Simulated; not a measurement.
# Amorphous Si2O: valence band and core levels, part 3 of 7

Wanted: XPS lines and valence band of amorphous Si2O, from a random start taken through short hot and cool dynamics.

DFT, PBEsol, plane-wave PAW, default files, scalar-relativistic.

So far. Step 3 (Dynamics at 3200 K): Beyond half the shortest lattice vector, 4.1 Å, g(r) counts periodic images.

**4. Dynamics at 1760 K**

A short run with the thermostat set to 1760 K, starting from rest and too brief to equilibrate, lets it settle further; the cutoff and mesh are cut down, since only a plausible structure is wanted.

The input, input.yaml:

```yaml
crystal:
  lattice:
    - [8.1669974226, 0.0, 0.0]
    - [0.0, 8.1669974226, 0.0]
    - [0.0, 0.0, 8.1669974226]
  atoms:
    - { symbol: Si, position: [0.9983786212, 0.5816680973, 0.8199855842] }
    - { symbol: Si, position: [0.1869461636, 0.6268855165, 0.4321078105] }
    - { symbol: Si, position: [0.9251931849, 0.1597927984, 0.7268527365] }
    - { symbol: Si, position: [0.5414569744, 0.8970758612, 0.2320066629] }
    - { symbol: Si, position: [0.3494260795, 0.8329847571, 0.9155324876] }
    - { symbol: Si, position: [0.1817524285, 0.7843534894, 0.6701636989] }
    - { symbol: Si, position: [0.5095814825, 0.4081230196, 0.3655835666] }
    - { symbol: Si, position: [1.0329114919, 0.5067805266, 0.11596716] }
    - { symbol: Si, position: [0.1343783047, 0.3432641477, 0.8644472231] }
    - { symbol: Si, position: [0.0429228763, 1.027655351, 0.5253800529] }
    - { symbol: Si, position: [0.8207409049, 0.6919763058, 0.051498984] }
    - { symbol: Si, position: [0.828663187, -0.1444314101, 0.2828345012] }
    - { symbol: Si, position: [0.1700854574, 1.0001657558, 1.0586969014] }
    - { symbol: Si, position: [0.8172644756, 0.4842311413, 0.537165472] }
    - { symbol: Si, position: [0.6379515291, 0.9270321432, 0.5710639916] }
    - { symbol: Si, position: [0.2849912454, 0.9491751527, 0.3016341908] }
    - { symbol: Si, position: [0.5743789505, 0.5521257862, 0.02319881] }
    - { symbol: Si, position: [0.546323039, 0.183797529, 0.524563312] }
    - { symbol: Si, position: [0.6408671746, 0.7758789817, 0.7778212912] }
    - { symbol: Si, position: [0.8116732782, 1.0525592333, 0.951121645] }
    - { symbol: O, position: [0.4496997163, 0.7262461141, 0.0704445596] }
    - { symbol: O, position: [0.7930564069, 0.2809360899, 0.5871481737] }
    - { symbol: O, position: [0.4802078564, 0.4315829628, 0.170479727] }
    - { symbol: O, position: [0.398631568, 0.5258046946, 0.4788951632] }
    - { symbol: O, position: [0.1898003384, 0.5592947978, 0.2351991717] }
    - { symbol: O, position: [-0.0184368637, -0.0249603689, 0.2071022391] }
    - { symbol: O, position: [0.854643504, -0.051760176, 0.4864022513] }
    - { symbol: O, position: [0.2041410549, 0.1249210225, 0.413581032] }
    - { symbol: O, position: [0.0067730288, 0.9889786053, 0.94726231] }
    - { symbol: O, position: [0.993608752, 0.5231221798, 0.4277325721] }
kpoints:
  mp_grid: { grid: [1, 1, 1] }
scf:
  occupations: { method: fermi_dirac, width: 0.1 }
  n_extra_bands: 21
hamiltonian:
  xc: pbesol
  pseudopotentials: { kind: paw }
output:
  forces: true
basis:
  ecutwfc: 320
md:
  timestep: 1.5
  n_steps: 120
  ensemble: nvt_langevin
  temperature: 1760
  seed: 0
```

Command:

```bash
dft run input.yaml --threads 3 --pin off --max-ram 8192MiB --backend cpu --events-out ev --progress --plain --runs-dir out
```

Numbers of over 12 decimals in the logs are rounded to 6 here.

Log:

```text
[...]
Crystal: 30 atoms, lattice volume = 544.737 Å³
Basis set: ecut = 320 eV, 7075 PW (Γ), exchange–correlation on 96×96×96 points (8 copies of the dense FFT grid, shifted against one another)
Bands: 91, of which v1, the nominal top of the filled ones, is band 70 counted from 1 (69 counted from 0)
Symmetry: 1 space group operations
k-points: 1
[...]
SCF iter   1: F=—  HF=-18024.527745 eV  |F-HF|=—  |Δ(HF+E_count)|=         —  Δρ=1.73e-2  dr2=1.63e0  ethr=1.77e-3  ⟨swp⟩=8.0  Hψ=480  notcnv=0  defer=1
[...]
SCF iter  11: F=-18024.186946 eV  HF=-18024.186946 eV  |F-HF|=8.98e-9  |Δ(HF+E_count)|=   1.04e-8  Δρ=1.31e-6  dr2=1.64e-8  ethr=2.14e-11  ⟨swp⟩=4.0  Hψ=299  notcnv=0
SCF 1 converged in 11 iterations: F = -18024.186946 eV  dr2 = 1.64e-8
[...]
md step     0: t =     0.00 fs  T =     0.0 K  F+E_penalty+E_count = -18024.18694632 eV  E_kin = 0.000000 eV  (11 SCF iters)
[...]
SCF iter   8: F=-18024.262355 eV  HF=-18024.262355 eV  |F-HF|=4.46e-9  |Δ(HF+E_count)|=   3.62e-9  Δρ=8.95e-7  dr2=6.15e-9  ethr=2.14e-11  ⟨swp⟩=4.0  Hψ=293  notcnv=0
SCF 2 converged in 8 iterations: F = -18024.262355 eV  dr2 = 6.15e-9
md step     1: t =     1.50 fs  T =    75.5 K  F+E_penalty+E_count = -18024.26235453 eV  E_kin = 0.292823 eV  (8 SCF iters)
[...]
SCF iter   8: F=-18024.449661 eV  HF=-18024.449661 eV  |F-HF|=1.85e-8  |Δ(HF+E_count)|=   2.20e-8  Δρ=1.88e-6  dr2=2.77e-8  ethr=2.14e-11  ⟨swp⟩=3.0  Hψ=379  notcnv=0
SCF 3 converged in 8 iterations: F = -18024.449661 eV  dr2 = 2.77e-8
md step     2: t =     3.00 fs  T =   168.0 K  F+E_penalty+E_count = -18024.44966137 eV  E_kin = 0.651328 eV  (8 SCF iters)
[... from here on, the SCF cycles and remarks between the steps are left out ...]
md step     3: t =     4.50 fs  T =   293.4 K  F+E_penalty+E_count = -18024.72631426 eV  E_kin = 1.137761 eV  (9 SCF iters)
md step     4: t =     6.00 fs  T =   420.7 K  F+E_penalty+E_count = -18025.08571264 eV  E_kin = 1.631460 eV  (9 SCF iters)
md step     5: t =     7.50 fs  T =   517.2 K  F+E_penalty+E_count = -18025.47826236 eV  E_kin = 2.005713 eV  (7 SCF iters)
md step     6: t =     9.00 fs  T =   612.5 K  F+E_penalty+E_count = -18025.85778752 eV  E_kin = 2.375341 eV  (7 SCF iters)
md step     7: t =    10.50 fs  T =   773.2 K  F+E_penalty+E_count = -18026.22376245 eV  E_kin = 2.998350 eV  (7 SCF iters)
md step     8: t =    12.00 fs  T =   894.0 K  F+E_penalty+E_count = -18026.56849657 eV  E_kin = 3.466721 eV  (7 SCF iters)
md step     9: t =    13.50 fs  T =   952.3 K  F+E_penalty+E_count = -18026.85885695 eV  E_kin = 3.692972 eV  (7 SCF iters)
md step    10: t =    15.00 fs  T =  1117.7 K  F+E_penalty+E_count = -18027.07789664 eV  E_kin = 4.334132 eV  (9 SCF iters)
md step    11: t =    16.50 fs  T =  1163.6 K  F+E_penalty+E_count = -18027.22913145 eV  E_kin = 4.512094 eV  (7 SCF iters)
md step    12: t =    18.00 fs  T =  1185.3 K  F+E_penalty+E_count = -18027.31554365 eV  E_kin = 4.596457 eV  (7 SCF iters)
md step    13: t =    19.50 fs  T =  1117.9 K  F+E_penalty+E_count = -18027.34013692 eV  E_kin = 4.335064 eV  (7 SCF iters)
md step    14: t =    21.00 fs  T =  1129.3 K  F+E_penalty+E_count = -18027.32007825 eV  E_kin = 4.379372 eV  (7 SCF iters)
md step    15: t =    22.50 fs  T =  1142.2 K  F+E_penalty+E_count = -18027.26419835 eV  E_kin = 4.429169 eV  (7 SCF iters)
md step    16: t =    24.00 fs  T =  1133.4 K  F+E_penalty+E_count = -18027.19741327 eV  E_kin = 4.395105 eV  (7 SCF iters)
md step    17: t =    25.50 fs  T =  1117.7 K  F+E_penalty+E_count = -18027.13256160 eV  E_kin = 4.334297 eV  (7 SCF iters)
md step    18: t =    27.00 fs  T =  1126.1 K  F+E_penalty+E_count = -18027.12595493 eV  E_kin = 4.366746 eV  (8 SCF iters)
md step    19: t =    28.50 fs  T =  1107.5 K  F+E_penalty+E_count = -18027.21618590 eV  E_kin = 4.294605 eV  (8 SCF iters)
md step    20: t =    30.00 fs  T =  1175.1 K  F+E_penalty+E_count = -18027.39614034 eV  E_kin = 4.556779 eV  (9 SCF iters)
md step    21: t =    31.50 fs  T =  1286.8 K  F+E_penalty+E_count = -18027.64530993 eV  E_kin = 4.990004 eV  (7 SCF iters)
md step    22: t =    33.00 fs  T =  1395.4 K  F+E_penalty+E_count = -18027.88143304 eV  E_kin = 5.410947 eV  (8 SCF iters)
md step    23: t =    34.50 fs  T =  1420.5 K  F+E_penalty+E_count = -18028.01984957 eV  E_kin = 5.508585 eV  (8 SCF iters)
md step    24: t =    36.00 fs  T =  1481.8 K  F+E_penalty+E_count = -18028.07122238 eV  E_kin = 5.746066 eV  (8 SCF iters)
md step    25: t =    37.50 fs  T =  1528.7 K  F+E_penalty+E_count = -18028.08249357 eV  E_kin = 5.928167 eV  (7 SCF iters)
md step    26: t =    39.00 fs  T =  1521.8 K  F+E_penalty+E_count = -18028.10511378 eV  E_kin = 5.901274 eV  (8 SCF iters)
md step    27: t =    40.50 fs  T =  1582.9 K  F+E_penalty+E_count = -18028.16722349 eV  E_kin = 6.138302 eV  (7 SCF iters)
md step    28: t =    42.00 fs  T =  1620.7 K  F+E_penalty+E_count = -18028.23863985 eV  E_kin = 6.284695 eV  (7 SCF iters)
md step    29: t =    43.50 fs  T =  1636.1 K  F+E_penalty+E_count = -18028.29994501 eV  E_kin = 6.344323 eV  (7 SCF iters)
md step    30: t =    45.00 fs  T =  1612.6 K  F+E_penalty+E_count = -18028.35134808 eV  E_kin = 6.253264 eV  (10 SCF iters)
md step    31: t =    46.50 fs  T =  1671.3 K  F+E_penalty+E_count = -18028.38126090 eV  E_kin = 6.480778 eV  (7 SCF iters)
md step    32: t =    48.00 fs  T =  1670.1 K  F+E_penalty+E_count = -18028.37646314 eV  E_kin = 6.476145 eV  (7 SCF iters)
md step    33: t =    49.50 fs  T =  1686.0 K  F+E_penalty+E_count = -18028.36091625 eV  E_kin = 6.538057 eV  (7 SCF iters)
md step    34: t =    51.00 fs  T =  1655.1 K  F+E_penalty+E_count = -18028.33848306 eV  E_kin = 6.418029 eV  (7 SCF iters)
md step    35: t =    52.50 fs  T =  1690.6 K  F+E_penalty+E_count = -18028.30792618 eV  E_kin = 6.555942 eV  (8 SCF iters)
md step    36: t =    54.00 fs  T =  1723.7 K  F+E_penalty+E_count = -18028.27230643 eV  E_kin = 6.684144 eV  (8 SCF iters)
md step    37: t =    55.50 fs  T =  1701.7 K  F+E_penalty+E_count = -18028.23518155 eV  E_kin = 6.598807 eV  (8 SCF iters)
md step    38: t =    57.00 fs  T =  1673.8 K  F+E_penalty+E_count = -18028.20814677 eV  E_kin = 6.490555 eV  (7 SCF iters)
md step    39: t =    58.50 fs  T =  1649.5 K  F+E_penalty+E_count = -18028.18231390 eV  E_kin = 6.396283 eV  (7 SCF iters)
[...]
md step    61: t =    91.50 fs  T =  1483.3 K  F+E_penalty+E_count = -18026.29541431 eV  E_kin = 5.751842 eV  (7 SCF iters)
md step    62: t =    93.00 fs  T =  1557.2 K  F+E_penalty+E_count = -18026.22845881 eV  E_kin = 6.038324 eV  (7 SCF iters)
md step    63: t =    94.50 fs  T =  1426.7 K  F+E_penalty+E_count = -18026.15435406 eV  E_kin = 5.532291 eV  (7 SCF iters)
md step    64: t =    96.00 fs  T =  1432.3 K  F+E_penalty+E_count = -18026.11081186 eV  E_kin = 5.554275 eV  (7 SCF iters)
md step    65: t =    97.50 fs  T =  1422.2 K  F+E_penalty+E_count = -18026.12605517 eV  E_kin = 5.514934 eV  (7 SCF iters)
md step    66: t =    99.00 fs  T =  1430.2 K  F+E_penalty+E_count = -18026.19436215 eV  E_kin = 5.546172 eV  (7 SCF iters)
md step    67: t =   100.50 fs  T =  1492.5 K  F+E_penalty+E_count = -18026.26029680 eV  E_kin = 5.787751 eV  (6 SCF iters)
md step    68: t =   102.00 fs  T =  1549.4 K  F+E_penalty+E_count = -18026.28836046 eV  E_kin = 6.008072 eV  (7 SCF iters)
md step    69: t =   103.50 fs  T =  1507.0 K  F+E_penalty+E_count = -18026.27389231 eV  E_kin = 5.843934 eV  (7 SCF iters)
md step    70: t =   105.00 fs  T =  1450.6 K  F+E_penalty+E_count = -18026.22121493 eV  E_kin = 5.624961 eV  (9 SCF iters)
md step    71: t =   106.50 fs  T =  1356.8 K  F+E_penalty+E_count = -18026.15237837 eV  E_kin = 5.261293 eV  (6 SCF iters)
SCF iter   1: F=—  HF=-18026.120280 eV  |F-HF|=—  |Δ(HF+E_count)|=         —  Δρ=4.01e-4  dr2=6.74e-4  ethr=4.40e-6  ⟨swp⟩=4.0  Hψ=287  notcnv=0  defer=3
[...]
SCF iter   7: F=-18026.120101 eV  HF=-18026.120101 eV  |F-HF|=3.26e-9  |Δ(HF+E_count)|=   3.54e-9  Δρ=1.17e-6  dr2=7.76e-9  ethr=2.14e-11  ⟨swp⟩=4.0  Hψ=293  notcnv=0
SCF 73 converged in 7 iterations: F = -18026.120101 eV  dr2 = 7.76e-9
md step    72: t =   108.00 fs  T =  1348.6 K  F+E_penalty+E_count = -18026.12010133 eV  E_kin = 5.229424 eV  (7 SCF iters)
SCF iter   1: F=—  HF=-18026.160418 eV  |F-HF|=—  |Δ(HF+E_count)|=         —  Δρ=4.21e-4  dr2=7.90e-4  ethr=4.8
```

Elapsed: 2.1 min, on 3 threads of Intel Xeon at 2.80GHz (Skylake/Cascade Lake), shared host; peak memory 0.47 GiB; 4.8 min of CPU time.

The trajectory, sampled:

| time (fs) | T (K) | potential (meV/atom) |
| --- | --- | --- |
| 0.0 | 0 | 0.0 |
| 12.0 | 894 | -79.4 |
| 24.0 | 1133 | -100.3 |
| 36.0 | 1482 | -129.5 |
| 48.0 | 1670 | -139.7 |
| 60.0 | 1657 | -131.1 |
| 72.0 | 1431 | -111.7 |
| 84.0 | 1587 | -96.2 |
| 96.0 | 1432 | -64.1 |
| 108.0 | 1349 | -64.4 |
| 120.0 | 1497 | -97.1 |
| 132.0 | 1666 | -112.3 |
| 144.0 | 1944 | -145.5 |
| 156.0 | 2276 | -160.5 |
| 168.0 | 1576 | -118.5 |
| 180.0 | 1492 | -100.6 |

Mean square displacement at the end: Si 0.37 Å², O 0.66 Å².

Positions (Å) and forces (eV/Å) at 180.0 fs:

```xyz
30
Lattice="8.167 0.000 0.000 0.000 8.167 0.000 0.000 0.000 8.167" Properties=species:S:1:pos:R:3:forces:R:3 pbc="T T T"
Si    8.098    5.082    6.201    0.317   -0.646   -0.380
Si    1.826    5.072    2.906    0.227   -0.827   -0.011
Si    7.746    1.385    5.664   -0.504    1.382   -1.033
Si    5.131    8.281    1.107   -1.235   -0.919   -0.197
Si    3.392    6.987    7.071   -1.138   -0.100    0.024
Si    1.799    6.359    5.403    1.090   -2.471    0.837
Si    4.690    3.552    2.766   -1.526    2.492   -0.187
Si    8.551    3.763    0.812   -0.441    0.219   -0.164
Si    1.108    2.832    6.939   -0.697   -0.642   -0.793
Si    0.698    7.943    4.498   -1.483    1.958   -3.278
Si    7.371    5.667    0.305   -0.901    0.839   -0.258
Si    7.177   -0.312    2.011   -0.241   -0.778    0.983
Si    1.062    8.970    8.580   -0.601   -0.168   -0.482
Si    7.088    3.853    3.942    0.172   -0.465    0.469
Si    4.614    7.775    3.761    0.612    0.839    0.083
Si    2.832    8.156    2.409   -0.544   -0.464   -1.312
Si    4.869    5.297    0.162    1.067   -0.358    0.721
Si    4.816    2.113    4.399    1.291   -2.916    1.411
Si    5.188    7.080    5.827    0.243   -0.875   -0.863
Si    6.398    8.427    7.093   -1.095    0.230    1.376
O     4.483    6.620    1.138    0.577    0.327    0.327
O     6.756    1.755    4.093    0.026    2.264    1.382
O     4.981    3.874    1.184   -0.622    1.122   -0.726
O     3.285    4.502    3.385    2.544   -1.309   -0.529
O     1.838    4.213    1.400    0.938    1.079   -0.606
O    -0.259    1.112    1.518    0.957   -0.927   -1.195
O     7.608   -1.005    3.501    0.858    0.957   -0.259
O     1.555    0.630    3.184   -0.357   -0.375    1.965
O    -0.215    7.838    7.232    2.073    0.323    1.914
O     8.627    3.984    3.253   -1.610    0.208    0.779
```

From the last frames. Pair distribution g(r) against r; read off at these points:

| r (Å) | Si–Si | Si–O | O–O |
| --- | --- | --- | --- |
| 0.04 | 0 | 0 | 0 |
| 0.25 | 0 | 0 | 0 |
| 0.39 | 0 | 0 | 0 |
| 0.61 | 0 | 0 | 0 |
| 0.82 | 0 | 0 | 0 |
| 1.04 | 0 | 0 | 0 |
| 1.18 | 0 | 0 | 0 |
| 1.39 | 0 | 0 | 0 |
| 1.61 | 0 | 3.52 | 0 |
| 1.82 | 0 | 2.85 | 0 |
| 1.97 | 0 | 0.982 | 0 |
| 2.18 | 1.76 | 0.638 | 0 |
| 2.25 | 2.02 | 0.449 | 0 |
| 2.39 | 1.32 | 0.331 | 1.59 |
| 2.47 | 2.00 | 0.312 | 2.00 |
| 2.54 | 0.471 | 0.825 | 0.707 |
| 2.61 | 1.62 | 0.223 | 0.669 |
| 2.75 | 1.10 | 0.551 | 0.801 |
| 2.97 | 0.733 | 1.85 | 1.03 |
| 3.11 | 2.16 | 1.33 | 0.314 |
| 3.18 | 0.787 | 0.975 | 0.900 |
| 3.32 | 0.618 | 0.961 | 2.47 |
| 3.54 | 1.15 | 1.30 | 0.606 |
| 3.75 | 0.673 | 0.916 | 0.215 |
| 3.82 | 1.53 | 0.778 | 1.04 |
| 3.89 | 1.27 | 0.625 | 0.800 |
| 4.11 | 1.32 | 0.359 | 0.898 |
| 4.32 | 0.548 | 0.892 | 0.325 |
| 4.54 | 0.589 | 0.700 | 0.516 |
| 4.68 | 1.21 | 1.25 | 0.692 |
| 4.90 | 1.06 | 1.28 | 0.759 |
| 5.11 | 0.799 | 0.479 | 0.871 |
| 5.32 | 0.910 | 1.44 | 1.66 |
| 5.47 | 0.875 | 0.850 | 0.964 |
| 5.68 | 1.09 | 1.07 | 0.470 |

Beyond half the shortest lattice vector, 4.1 Å, g(r) counts periodic images.

This step gave:

| Quantity | Value |
| --- | --- |
| free energy | -18027.2035 eV |
| energy at zero smearing | -18027.1096 eV |
| smearing term TS | 0.1879 eV |
| Fermi energy | 5.106 eV |
| gap by band count | 0.4065 eV |

(Part 3 of 7 ends here.)

[Logs are printed without paths, hosts, clocks, repeated set-up lines and the standing remarks that a program may print on its own settings, such as how far it seeks lower states.]

[Hosts, paths, dates, database ids (printed as entryN), source tags and the programs' standing remarks are cut or masked in the printed files.]

[Maps of the electrostatic potential energy from the program leave out the sawtooth potential of an applied field or a dipole correction, so their vacuum need not be flat; work functions include it.]
